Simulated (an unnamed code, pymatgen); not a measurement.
**Powder pattern of YMg2Si2**

Space group I4/mmm (no. 139), a = 4.1814 Å, c = 11.5800 Å.

```csv
site,atom,x,y,z
2a,Y,0,0,0
4e,Si,1/2,1/2,0.1014
4d,Mg,1/2,0,1/4
```

A made-up structure: cell and coordinates come from a PBE relaxation of a made-up starting structure.

Give the powder pattern for neutrons of λ = 1 Å, 2θ from 1° to 50° (lines of intensity 0.1 or more; no thermal factor).

| 2θ (°) | d (Å) | I | hkl |
| --- | --- | --- | --- |
| 14.608 | 3.9328 | 0.6 | 101 |
| 19.472 | 2.9567 | 4.0 | 110 |
| 19.891 | 2.8950 | 9.3 | 004 |
| 20.307 | 2.8363 | 29.3 | 103 |
| 21.892 | 2.6332 | 100.0 | 112 |
| 27.673 | 2.0907 | 52.3 | 200 |
| 27.976 | 2.0685 | 13.9 | 114 |
| 28.576 | 2.0260 | 35.2 | 105 |
| 30.029 | 1.9300 | 2.8 | 006 |
| 31.429 | 1.8461 | 0.3 | 211 |
| 34.315 | 1.6949 | 13.1 | 204 |
| 34.568 | 1.6829 | 21.2 | 213 |
| 36.043 | 1.6162 | 12.9 | 116 |
| 37.936 | 1.5383 | 7.8 | 107 |
| 39.537 | 1.4783 | 27.0 | 220 |
| 40.200 | 1.4549 | 37.5 | 215 |
| 40.415 | 1.4475 | 8.4 | 008 |
| 41.290 | 1.4181 | 6.2 | 206 |
| 44.437 | 1.3223 | 1.7 | 310 |
| 44.638 | 1.3166 | 8.2 | 224 |
| 44.841 | 1.3109 | 6.7 | 303 |
| 45.644 | 1.2891 | 51.1 | 312 |
| 47.600 | 1.2390 | 10.5 | 217 |
| 49.129 | 1.2028 | 10.0 | 314 |
| 49.503 | 1.1942 | 13.1 | 305 |
| 49.686 | 1.1901 | 23.6 | 208 |

The strongest lines are 112 at 21.89°, 200 at 27.67° and 312 at 45.64°. Calculated with pymatgen: kinematic powder neutron diffraction, constant wavelength, bound coherent scattering lengths of natural elements, Lorentz factor 1/(sin² θ cos θ), nuclear scattering alone.

Intensity goes as |F|² × multiplicity × Lorentz factor, with F = Σ b exp(−B s²) × Σ exp 2πi(hx + ky + lz) over the elements, s = sin θ/λ (b in fm):

| hkl | s (Å⁻¹) | Y: b·T × phase sum | Si: b·T × phase sum | Mg: b·T × phase sum | abs F | m | L | I |
| --- | --- | --- | --- | --- | --- | --- | --- | --- |
| 112 | 0.190 | 7.75 × (2.00) | 4.15 × (1.17) | 5.38 × (4.00) | 41.9 | 8 | 28.2 | 100.0 |
| 110 | 0.169 | 7.75 × (2.00) | 4.15 × (4.00) | 5.38 × (-4.00) | 10.6 | 4 | 35.5 | 4.0 |
| 213 | 0.297 | 7.75 × (2.00) | 4.15 × (1.34) | 5.38 × (0.00) | 21.0 | 16 | 11.9 | 21.2 |

For 112, |F| is 78 % of what all atoms in phase would give; for 110 it is 20 %.

Wall times of the underlying runs (YMg2Si2), all on 4 threads of Arm Neoverse V2, shared host:

| program | run | level | atoms | k-mesh | cutoff | wall time |
| --- | --- | --- | --- | --- | --- | --- |
| pymatgen | neutron powder pattern | – | – | – | – | 1.2 s |
| unnamed code | cell relaxation | PBE | 5 | 9×9×9 | 420 eV | 13 s |

[Logs are printed without paths, hosts, clocks, repeated set-up lines and the standing remarks that a program may print on its own settings, such as how far it seeks lower states.]

[A formula made up here can match a known compound.]
